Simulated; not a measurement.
An input for the program (H5PbCBr3N2 (CH(NH2)2PbBr3)):

The structure was built from a prototype and need not be the compound's stable phase.

```yaml
crystal:
  lattice:
    - [5.9716225396, 0.0836555227, 0.3733151612]
    - [0.0836555227, 6.0123313279, 0.1376531491]
    - [0.3733151612, 0.1376531491, 6.0126109081]
  atoms:
    - { symbol: C, position: [-0.0080806739, 0.9423259139, 0.0406767568] }
    - { symbol: H, position: [-0.0330365294, 0.7899831418, 0.1456491011] }
    - { symbol: "N", position: [0.8657410741, -0.0230587648, 0.8788331602] }
    - { symbol: "N", position: [0.1468596433, 0.076970157, 0.0860630708] }
    - { symbol: H, position: [0.7463904722, 0.8643208011, -0.1414795512] }
    - { symbol: H, position: [0.2420885112, 1.0363619344, 0.2130331227] }
    - { symbol: H, position: [0.8835436284, 0.1139345576, 0.7710105506] }
    - { symbol: H, position: [0.1827247497, 0.2235839324, 0.9983392683] }
    - { symbol: Pb, position: [0.4941329445, 0.4950148107, 0.489117386] }
    - { symbol: Br, position: [0.4824824892, 0.5355243579, -0.0080270524] }
    - { symbol: Br, position: [0.4977697506, -0.0062090058, 0.4835194981] }
    - { symbol: Br, position: [-0.001708368, 0.465964801, 0.5404305924] }
kpoints:
  mp_grid: { grid: [4, 4, 4] }
hamiltonian:
  xc: pbe
scf:
  occupations: { method: fixed }
gw:
  n_empty_bands: 896
  ecut_chi: 150.0
  qp_bands: [v4, c4]
  qp_kpoints: band_edges
  screening: { model: contour_deformation }
```

```sh
dft run input.yaml --threads 3 --pin off --max-ram 92160MiB --backend cuda --events-out ev --progress --plain --runs-dir out --devices 1 --max-vram 13GiB  # rebuilt from the run's record
```

**Question.** Estimate wall time and host memory on 1 × NVIDIA H100 80GB HBM3 (shared by 6 runs) with 3 threads of AMD EPYC 7R13 (Zen 3), shared host.

It took 8.7 min; on shared hardware allow 4.3 min to 17 min. Peak host memory was 9.3 GiB. The sizes that set the cost: 4169 plane waves a state, 36 irreducible k points, 923 bands summed, 879 plane waves in the screening and 8 SCF cycles.

The screening grows as filled bands × empty bands × pairs of k points, times the square of the screening basis for the matrix.

[Paths, hosts, dates, memory and timing lines, banners, echoed tables and standing remarks are left out of the program output.]

[Logs are printed without paths, hosts, clocks, repeated set-up lines and the standing remarks that a program may print on its own settings, such as how far it seeks lower states.]

[Runs of the session that timed out or met a known fault of the program may be left out.]

[Cells called generated may have been cut or substituted from an entry of the Crystallography Open Database or the Materials Project.]

[Hosts, paths, dates, database ids (printed as entryN), source tags and the programs' standing remarks are cut or masked in the printed files.]
